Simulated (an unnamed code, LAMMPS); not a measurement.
# Amorphous ZrO2 (384 atoms): where an added charge goes, part 3 of 4

Does an extra electron or hole in amorphous ZrO2 (384 atoms) stay spread out, or do the atoms trap it?

unnamed code; Kohn-Sham DFT, r2SCAN, PAW (set soft_1), plane waves.

The cell: 128 Zr and 256 O. The quench rate of 500 K/ps far exceeds what a furnace or splat quench reaches. The starting topology of bonds comes from the classical model. Sampling is at Γ alone, for a cell whose shortest periodic width is 17 Å.

So far. Step 6 (An extra electron, atoms relaxed): The relaxation converged after 12 steps, 0.327 eV below its start, with a largest force component of 0.036 eV/Å. Step 6 (An extra electron, atoms relaxed): An extra electron, atoms relaxed: the energy stands 12.6 eV above that of the reference, with a moment of 1.00 μB.

### 7. An extra electron, levels at the relaxed geometry

A single point at the new geometry gives levels and spin density.

Input file input.yaml:

```yaml
crystal:
  lattice:
    - [16.94083, 0.0, 0.0]
    - [0.0, 16.94083, 0.0]
    - [0.0, 0.0, 16.94083]
  atoms:
    - { symbol: Zr, position: [0.64825, 0.88834, 0.8122] }
    - { symbol: Zr, position: [0.29542, 0.24829, 0.87655] }
    - { symbol: Zr, position: [0.38293, 0.01548, 0.229] }
    - { symbol: Zr, position: [0.19485, 0.84684, 0.9051] }
    - { symbol: Zr, position: [0.9687, 0.76748, 0.02356] }
    - { symbol: Zr, position: [0.53867, 0.38417, 0.3381] }
    [... 372 atom lines left out ...]
    - { symbol: O, position: [0.6696, 0.58839, 0.494] }
    - { symbol: O, position: [0.48904, 0.9561, 0.61509] }
    - { symbol: O, position: [0.93267, 0.39012, 0.40214] }
    - { symbol: O, position: [0.76195, 0.43282, 0.07864] }
    - { symbol: O, position: [0.05551, 0.17737, 0.15307] }
    - { symbol: O, position: [0.55732, 0.90399, 0.0343] }
total_charge: -1
kpoints:
  mp_grid: { grid: [1, 1, 1] }
hamiltonian:
  xc: r2scan
  pseudopotentials: { kind: paw, paw: { folder: soft_1 } }
scf:
  occupations: { method: fermi_dirac, width: 0.01 }
  lower_state_search: "off"
output:
  forces: true
  stress: true
  populations: intrinsic
  dos:
    method: { smearing: { sigma: 0.1 } }
    de: 0.1
    projected: { site_lists: { O: [O], Zr: [Zr] } }
  eigenvalues: true
  write_density: true
  write_potential: true
  volumetric_format: npy
magnetization:
  spin_polarized: true
  initial_magnetization: 1
```

On the command line:

```
> dft run input.yaml --threads 32 --pin off --max-ram 143360MiB --backend cuda --events-out ev --progress --plain --runs-dir out
```

Numbers of over 12 decimals in the logs are rounded to 6 here.

The program printed:

```text
[...]
Crystal: 384 atoms, lattice volume = 4861.878 Å³
Basis set: ecut = 500 eV, 123809 PW (Γ), exchange–correlation on 500×500×500 points (64 copies of the dense FFT grid, shifted against one another)
Bands: 1921, of which v1, the nominal top of the filled ones, is band 1537 counted from 1 (1536 counted from 0)
Symmetry: 1 space group operations
[...]
k-points: 1
[...]
Starting moments: Σ|m| = 1 μB on 384 of 384 sites
[...]
SCF iter   1: F=-683154.479033 eV  HF=-683205.284354 eV  |F-HF|=5.08e1  |Δ(HF+E_count)|=         —  Δρ=3.02e-2 (↑3.01e-2 ↓3.02e-2)  dr2=1.94e2  dr2_τ=8.29e0  dr2_m=9.89e-2  M=1.000 μB ∫|m|=1.115 μB  β_m=1.00  ethr=3.10e-3  ⟨swp⟩=6.0  Hψ=12626  notcnv=0  defer=636
[...]
SCF iter   3: F=-683204.019941 eV  HF=-683207.065568 eV  |F-HF|=3.05e0  |Δ(HF+E_count)|=    6.74e0  Δρ=1.63e-2 (↑1.63e-2 ↓1.62e-2)  dr2=4.95e1  dr2_τ=5.98e-1  dr2_m=4.62e-3  M=1.000 μB ∫|m|=1.101 μB  β_m=0.30  ethr=2.89e-3  ⟨swp⟩=1.5  Hψ=3102  notcnv=0  defer=749  κ⁻¹=1.0e0(r=1)
[...]
SCF iter  10: F=-683212.586026 eV  HF=-683212.585597 eV  |F-HF|=4.29e-4  |Δ(HF+E_count)|=   8.38e-4  Δρ=7.58e-5 (↑7.58e-5 ↓6.39e-5)  dr2=4.52e-4  dr2_τ=1.17e-5  dr2_m=1.18e-4  M=1.000 μB ∫|m|=1.082 μB  β_m=1.20  ethr=5.22e-8  ⟨swp⟩=2.5  Hψ=5964  notcnv=0  defer=731
[...]
SCF iter  11: F=-683212.582768 eV  HF=-683212.582737 eV  |F-HF|=3.11e-5  |Δ(HF+E_count)|=   2.86e-3  Δρ=4.04e-5 (↑4.04e-5 ↓3.48e-5)  dr2=3.52e-4  dr2_τ=3.64e-6  dr2_m=3.77e-6  M=1.000 μB ∫|m|=1.080 μB  β_m=1.20  ethr=1.47e-8  ⟨swp⟩=3.5  Hψ=7046  notcnv=0  defer=731  κ⁻¹=1.0e0(r=1)
[...]
SCF 1 converged in 19 iterations: F = -683212.582862 eV  dr2 = 3.36e-8
[...]
SCF converged after 19 iterations
[...]
Free energy (F): -683212.582862 eV
[...]
Internal energy: -683212.582862 eV  (E = F + TS)
E sigma→0 (E₀):  -683212.582862 eV
Fermi energy:    12.568277 eV
[...]
Σ components = -683212.582862   (vs F -683212.582862, Δ=0.00e0)
--- Forces (eV/Å), atoms counted from 1 ---
[... 384 lines of forces left out ...]
  max |Σ_I F_I| component: 9.64e-5 eV/Å
--- Stress (GPa, compression-positive) ---
       -3.913116       0.642393       0.216859
        0.642393      -1.030745      -0.822995
        0.216859      -0.822995      -2.900815
  P = ⅓ Tr σ = -2.6149 GPa (-26.149 kbar)
--- Band table (eV) ---
[... left out ...]
--- intrinsic populations: 384 sites ---
  site symbol       q [e]    m [muB]
[... 384 lines, one an atom, left out ...]
  spilling = -0.000000 (of n_electrons = 3073.000000)
```

The job ended after 24 s (1 × NVIDIA GB200 with 32 threads of Arm Neoverse V2, shared host; peak memory 6.4 GiB; 2.1 min of CPU time).

An extra electron, levels at the relaxed geometry: the energy stands 12.6 eV above that of the reference, with a moment of 1.00 μB.

Local excerpt of 14 atoms (numbers count through the whole input) about Zr51, which holds the most spin; x, y, z are measured from there.

```
 atom      x      y      z  distance (Å)  intrinsic-atomic-orbital charge (e)  moment (μB)
 Zr51   0.00   0.00   0.00          0.00                                 1.41         0.15
 O199  -0.74   1.77  -0.80          2.08                                -0.76         0.00
 O354   1.60   1.20   0.85          2.17                                -0.78         0.00
 O320   0.06  -2.00  -0.90          2.20                                -0.76         0.02
 O327  -2.22  -0.41   0.01          2.26                                -0.75         0.00
 O259   0.36   0.02  -2.26          2.29                                -0.73         0.00
 O326   0.89  -1.39   1.60          2.30                                -0.79         0.01
 O305  -1.09   0.96   1.81          2.32                                -0.77         0.00
 Zr22   3.07  -0.36   0.64          3.16                                 1.37         0.13
  Zr2  -1.12   2.91   0.90          3.24                                 1.47         0.00
 Zr81   0.93  -3.19   0.46          3.35                                 1.50         0.00
Zr100  -0.50   1.68  -2.96          3.44                                 1.54         0.00
 Zr12  -2.93   0.01   1.92          3.51                                 1.61         0.00
 Zr59   0.17  -1.80  -3.07          3.56                                 1.54         0.00
```

The distance from Zr51 to O327 changes most, from 2.15 Å in the neutral cell to 2.26 Å.

The levels nearest the highest filled one (over half full), pooled over k-points and spins:

```
level less the highest filled one (eV)  occupation
                                 -3.08           1
                                 -2.99           1
                                 -2.99           1
                                     0           1
                                 0.773           0
                                 0.774           0
                                 0.808           0
                                 0.809           0
```

### 8. Neutral at the geometry of the electron

The neutral cell at the new geometry gives the energy of that geometry without the charge.

input.yaml, the sections that differ from step 7:

```yaml
crystal:
  lattice:
    - [16.94083, 0.0, 0.0]
    - [0.0, 16.94083, 0.0]
    - [0.0, 0.0, 16.94083]
  atoms:
    [... the 384 atom lines of step 7 ...]
scf:
  occupations: { method: fixed }
output:
  forces: true
  stress: true
  populations: intrinsic
  dos:
    method: { smearing: { sigma: 0.1 } }
    de: 0.1
    projected: { site_lists: { O: [O], Zr: [Zr] } }
  eigenvalues: true
# kpoints, hamiltonian: as in step 7
# total_charge: removed
# magnetization: removed
```

The program printed:

```text
[...]
GPU FFT provider: cuFFT
GPU libraries: cuBLAS 13.8.1, cuFFT 12.4.0, cuSOLVER 12.3.2
[...]
Crystal: 384 atoms, lattice volume = 4861.878 Å³
Basis set: ecut = 500 eV, 123809 PW (Γ), exchange–correlation on 500×500×500 points (64 copies of the dense FFT grid, shifted against one another)
Bands: 1920, of which v1, the nominal top of the filled ones, is band 1536 counted from 1 (1535 counted from 0)
Symmetry: 1 space group operations
[...]
k-points: 1
[...]
GPU buffer pool allocated for 1953125 grid points (all kernels)
[...]
SCF iter   1: F=—  HF=-683218.397273 eV  |F-HF|=—  |Δ(HF+E_count)|=         —  Δρ=6.06e-2  dr2=1.96e2  dr2_τ=3.33e1  ethr=3.10e-3  ⟨swp⟩=5.0  Hψ=5682  notcnv=0  defer=380
[...]
SCF iter  13: F=-683224.485088 eV  HF=-683224.485088 eV  |F-HF|=2.10e-8  |Δ(HF+E_count)|=   6.75e-8  Δρ=9.38e-7  dr2=4.19e-8  dr2_τ=3.63e-9  ethr=3.26e-12  ⟨swp⟩=15.0  Hψ=9427  notcnv=0
SCF 1 converged in 13 iterations: F = -683224.485088 eV  dr2 = 4.19e-8
[...]
SCF converged after 13 iterations
Free energy (F): -683224.485088 eV
[...]
Internal energy: -683224.485088 eV  (E = F + TS)
E sigma→0 (E₀):  -683224.485088 eV
Fermi energy:    9.170231 eV
[...]
--- Forces (eV/Å), atoms counted from 1 ---
[... 384 lines of forces left out ...]
  max |Σ_I F_I| component: 6.92e-5 eV/Å
--- Stress (GPa, compression-positive) ---
       -3.787242       0.613947       0.263037
        0.613947      -1.000707      -0.796786
        0.263037      -0.796786      -2.872957
  P = ⅓ Tr σ = -2.5536 GPa (-25.536 kbar)
--- Band table (eV) ---
[... left out ...]
--- intrinsic populations: 384 sites ---
  site symbol       q [e]
[... 384 lines, one an atom, left out ...]
  spilling = 0.000000 (of n_electrons = 3072.000000)
```

The job ended after 9.3 s (1 × NVIDIA GB200 with 32 threads; peak memory 3.6 GiB; 31 s of CPU time).

That memory is the host's; the program planned 26.2 GiB on the GPU.

Neutral at the geometry of the electron: the energy stands 0.738 eV above that of the reference.

### 9. An extra hole, atoms held

The electron count changes by one with the atoms held: a vertical process, on a uniform background, with spin and a narrow Fermi–Dirac smearing. Its energy against the neutral cell hangs on the program's zero of potential.

input.yaml: that of step 8 with these lines changed.

```diff
@@ -6,3 +6,4 @@
   atoms:
-    [... the 384 atom lines of step 7 ...]
+    [... the 384 atom lines of step 4 ...]
+total_charge: 1
 kpoints:
@@ -13,3 +14,4 @@
 scf:
-  occupations: { method: fixed }
+  occupations: { method: fermi_dirac, width: 0.01 }
+  lower_state_search: "off"
 output:
@@ -23 +25,7 @@
   eigenvalues: true
+  write_density: true
+  write_potential: true
+  volumetric_format: npy
+magnetization:
+  spin_polarized: true
+  initial_magnetization: 1
```

The program printed:

```text
[...]
Crystal: 384 atoms, lattice volume = 4861.878 Å³
Basis set: ecut = 500 eV, 123809 PW (Γ), exchange–correlation on 500×500×500 points (64 copies of the dense FFT grid, shifted against one another)
Bands: 1920, of which v1, the nominal top of the filled ones, is band 1536 counted from 1 (1535 counted from 0)
Symmetry: 1 space group operations
[...]
k-points: 1
[...]
Starting moments: Σ|m| = 1 μB on 384 of 384 sites
[...]
SCF iter   1: F=-683171.742618 eV  HF=-683229.441541 eV  |F-HF|=5.77e1  |Δ(HF+E_count)|=         —  Δρ=3.08e-2 (↑3.05e-2 ↓3.08e-2)  dr2=2.02e2  dr2_τ=8.38e0  dr2_m=2.89e-1  M=1.000 μB ∫|m|=1.120 μB  β_m=1.00  ethr=3.10e-3  ⟨swp⟩=6.0  Hψ=12630  notcnv=0  defer=630
[...]
SCF iter   3: F=-683225.417180 eV  HF=-683228.535247 eV  |F-HF|=3.12e0  |Δ(HF+E_count)|=    7.05e0  Δρ=1.63e-2 (↑1.61e-2 ↓1.63e-2)  dr2=4.72e1  dr2_τ=6.14e-1  dr2_m=8.97e-2  M=0.233 μB ∫|m|=0.473 μB  β_m=0.30  ethr=2.80e-3  ⟨swp⟩=1.0  Hψ=3104  notcnv=0  defer=744  κ⁻¹=1.0e0(r=1)
[...]
SCF iter  17: F=-683231.306647 eV  HF=-683234.658374 eV  |F-HF|=3.35e0  |Δ(HF+E_count)|=   1.21e-1  Δρ=4.26e-3 (↑2.02e-3 ↓4.26e-3)  dr2=3.75e0  dr2_τ=6.67e-3  dr2_m=7.10e-2  M=0.999 μB ∫|m|=1.240 μB  β_m=1.20  ethr=3.42e-5  ⟨swp⟩=7.5  Hψ=4663  notcnv=0  defer=730
[...]
spin-set hold released at iteration 17 (site moments' squared step at or under half its running peak, from the soft ceiling on): the magnetisation degrees of freedom join the quasi-Newton model from the next iteration; the mixer history was flushed
SCF iter  18: F=-683230.707019 eV  HF=-683234.406834 eV  |F-HF|=3.70e0  |Δ(HF+E_count)|=   2.52e-1  Δρ=6.01e-3 (↑2.64e-3 ↓6.01e-3)  dr2=4.36e0  dr2_τ=7.74e-2  dr2_m=4.26e-1  M=0.188 μB ∫|m|=0.621 μB  β_m=0.88  ethr=3.42e-5  ⟨swp⟩=5.0  Hψ=9910  notcnv=0  defer=738  κ⁻¹=1.0e0(r=1)
[...]
SCF 1 converged in 42 iterations: F = -683234.302302 eV  dr2 = 6.58e-9
[...]
SCF converged after 42 iterations
[...]
Free energy (F): -683234.302302 eV
[...]
Internal energy: -683234.283347 eV  (E = F + TS)
E sigma→0 (E₀):  -683234.292825 eV
Entropy (-TS):   -0.018955 eV (-0.049 meV/atom)
Fermi energy:    9.022038 eV
[...]
Σ components = -683234.302302   (vs F -683234.302302, Δ=0.00e0)
--- Forces (eV/Å), atoms counted from 1 ---
[... 384 lines of forces left out ...]
  max |Σ_I F_I| component: 6.10e-5 eV/Å
--- Stress (GPa, compression-positive) ---
       -3.606246       0.601046       0.178515
        0.601046      -0.716575      -0.749453
        0.178515      -0.749453      -2.643048
  P = ⅓ Tr σ = -2.3220 GPa (-23.220 kbar)
--- Band table (eV) ---
[... left out ...]
--- intrinsic populations: 384 sites ---
  site symbol       q [e]    m [muB]
[... 384 lines, one an atom, left out ...]
  spilling = 0.000000 (of n_electrons = 3071.000000)
```

Elapsed: 36 s, on 1 × NVIDIA GB200 with 32 threads; peak memory 6.4 GiB; 2.5 min of CPU time.

An extra hole, atoms held: the energy stands 9.08 eV below that of the reference, with a moment of 0.99 μB.

The levels nearest the highest filled one (over half full), pooled over k-points and spins:

```
level less the highest filled one (eV)  occupation
                               -0.0273       0.985
                               -0.0197       0.969
                               -0.0013       0.833
                                     0       0.815
                                0.0185       0.408
                                  3.89           0
                                  3.89           0
                                  3.97           0
```

### 10. An extra hole, atoms relaxed

The atoms now respond to the charge; the energy gained comes from screening by the atoms, from trapping if the charge localises, and from any strain left in the reference.

input.yaml, the sections that differ from step 9:

```yaml
output:
  forces: true
relax:
  f_tol: 0.05
  max_steps: 90
# crystal, total_charge, kpoints, hamiltonian, scf, magnetization: as in step 9
```

The program printed:

```text
[...]
Crystal: 384 atoms, lattice volume = 4861.878 Å³
Basis set: ecut = 500 eV, 123809 PW (Γ), exchange–correlation on 500×500×500 points (64 copies of the dense FFT grid, shifted against one another)
Bands: 1920, of which v1, the nominal top of the filled ones, is band 1536 counted from 1 (1535 counted from 0)
Symmetry: 1 space group operations
[...]
k-points: 1
[...]
Starting moments: Σ|m| = 1 μB on 384 of 384 sites
[...]
SCF iter   1: F=-683171.742702 eV  HF=-683229.441574 eV  |F-HF|=5.77e1  |Δ(HF+E_count)|=         —  Δρ=3.08e-2 (↑3.05e-2 ↓3.08e-2)  dr2=2.02e2  dr2_τ=8.38e0  dr2_m=2.89e-1  M=1.000 μB ∫|m|=1.120 μB  β_m=1.00  ethr=3.10e-3  ⟨swp⟩=6.0  Hψ=12630  notcnv=0  defer=630
[...]
SCF iter   3: F=-683225.417372 eV  HF=-683228.535258 eV  |F-HF|=3.12e0  |Δ(HF+E_count)|=    7.05e0  Δρ=1.63e-2 (↑1.61e-2 ↓1.63e-2)  dr2=4.72e1  dr2_τ=6.14e-1  dr2_m=8.97e-2  M=0.233 μB ∫|m|=0.473 μB  β_m=0.30  ethr=2.80e-3  ⟨swp⟩=1.0  Hψ=3104  notcnv=0  defer=744  κ⁻¹=1.0e0(r=1)
[...]
SCF iter  17: F=-683231.306012 eV  HF=-683234.658445 eV  |F-HF|=3.35e0  |Δ(HF+E_count)|=   1.21e-1  Δρ=4.27e-3 (↑2.02e-3 ↓4.27e-3)  dr2=3.75e0  dr2_τ=6.67e-3  dr2_m=7.11e-2  M=0.999 μB ∫|m|=1.240 μB  β_m=1.20  ethr=3.42e-5  ⟨swp⟩=7.5  Hψ=4663  notcnv=0  defer=730
[...]
SCF 1 converged in 36 iterations: F = -683234.302299 eV  dr2 = 5.03e-6
[...]
SCF 2 converged in 14 iterations: F = -683234.417975 eV  dr2 = 2.78e-6
[...]
relax step   3: F+E_penalty+E_count = -683234.50481626 eV  Δ(F+E_penalty+E_count) = -8.684e-2 eV  max|allowed force component| = 5.590e-1 eV/Å  Δτ_max = 0.0443 Å  (14 SCF iters, dr2 threshold 1.49e-5 eV, accepted)
[...]
relax step   5: F+E_penalty+E_count = -683234.69086819 eV  Δ(F+E_penalty+E_count) = -1.861e-1 eV  max|allowed force component| = 6.398e-1 eV/Å  Δτ_max = 0.0466 Å  (12 SCF iters, accepted)
[...]
relax step   7: F+E_penalty+E_count = -683234.84121717 eV  Δ(F+E_penalty+E_count) = -9.208e-2 eV  max|allowed force component| = 1.772e-1 eV/Å  Δτ_max = 0.0291 Å  (6 SCF iters, dr2 threshold 1.00e-4 eV, accepted)
[...]
relax step   9: F+E_penalty+E_count = -683234.86920933 eV  Δ(F+E_penalty+E_count) = -1.314e-2 eV  max|allowed force component| = 8.115e-2 eV/Å  Δτ_max = 0.0207 Å  (10 SCF iters, accepted)
[...]
SCF 11 converged in 10 iterations: F = -683234.877635 eV  dr2 = 2.50e-8
[...]
SCF 12 converged in 2 iterations: F = -683234.877635 eV  dr2 = 1.21e-8
[...]
Free energy (F): -683234.877635 eV
[...]
Internal energy: -683234.877635 eV  (E = F + TS)
E sigma→0 (E₀):  -683234.877635 eV
Fermi energy:    9.804248 eV
[...]
Σ components = -683234.877635   (vs F -683234.877635, Δ=0.00e0)
--- Forces (eV/Å), atoms counted from 1 ---
[... 384 lines of forces left out ...]
  max |Σ_I F_I| component: 1.10e-4 eV/Å
--- Relaxed structure (11 steps of the walk, 10 accepted, 0 SCFs on fresh bases) ---
  F+E_penalty+E_count = -683234.87763499 eV   max|allowed force component| = 3.427e-2 eV/Å
  atoms:
[... 384 atom lines left out ...]
```

The job ended after 1.9 min (1 × NVIDIA GB200 with 32 threads; peak memory 2.7 GiB).

The relaxation converged after 11 steps, 0.575 eV below its start, with a largest force component of 0.034 eV/Å.

An extra hole, atoms relaxed: the energy stands 9.65 eV below that of the reference, with a moment of 1.00 μB.

### 11. An extra hole, levels at the relaxed geometry

A single point at the new geometry gives levels and spin density.

Input and log are left out; they have the form of those shown for this kind of step.

It took 24 s on 1 × NVIDIA GB200 with 32 threads of Arm Neoverse V2, shared host; peak memory 6.5 GiB; 2.1 min of CPU time.

An extra hole, levels at the relaxed geometry: the energy stands 9.65 eV below that of the reference, with a moment of 1.00 μB.

The surroundings of O175, which holds the most spin, nearest first, numbered as they follow in the input and with coordinates relative to it.

```
 atom      x      y      z  distance (Å)  intrinsic-atomic-orbital charge (e)  moment (μB)
 O175   0.00   0.00   0.00          0.00                                -0.58         0.57
 O157  -0.82   1.21  -1.51          2.10                                -0.64         0.34
Zr109  -0.27  -0.81  -2.04          2.22                                 1.51        -0.01
 Zr80   1.29   1.65  -0.77          2.23                                 1.51        -0.01
  Zr3  -1.66  -0.03   1.50          2.24                                 1.58         0.00
 O148  -0.36  -1.62   2.08          2.67                                -0.82         0.03
 O249   2.05   0.25   1.92          2.82                                -0.78         0.01
 O352  -1.92  -1.62  -1.31          2.84                                -0.76         0.00
 O205   2.81   0.15  -0.61          2.88                                -0.75         0.00
 O135  -1.91   1.90   1.03          2.88                                -0.76         0.00
 O244   1.00   2.76   0.84          3.05                                -0.79         0.00
 O384   1.43  -1.96  -1.88          3.07                                -0.75         0.00
 O210   1.43   0.53  -2.72          3.11                                -0.81         0.00
```

The distance from O175 to O157 changes most, from 2.40 Å in the neutral cell to 2.10 Å.

The levels nearest the highest filled one (over half full), pooled over k-points and spins:

```
level less the highest filled one (eV)  occupation
                               -0.0423           1
                               -0.0422           1
                                     0           1
                                     0           1
                                  1.36           0
                                  3.83           0
                                  3.83           0
                                  3.86           0
```

[end of part 3 of 4]

[Logs are printed without paths, hosts, clocks, repeated set-up lines and the standing remarks that a program may print on its own settings, such as how far it seeks lower states.]

[Hosts, paths, dates, database ids (printed as entryN), source tags and the programs' standing remarks are cut or masked in the printed files.]
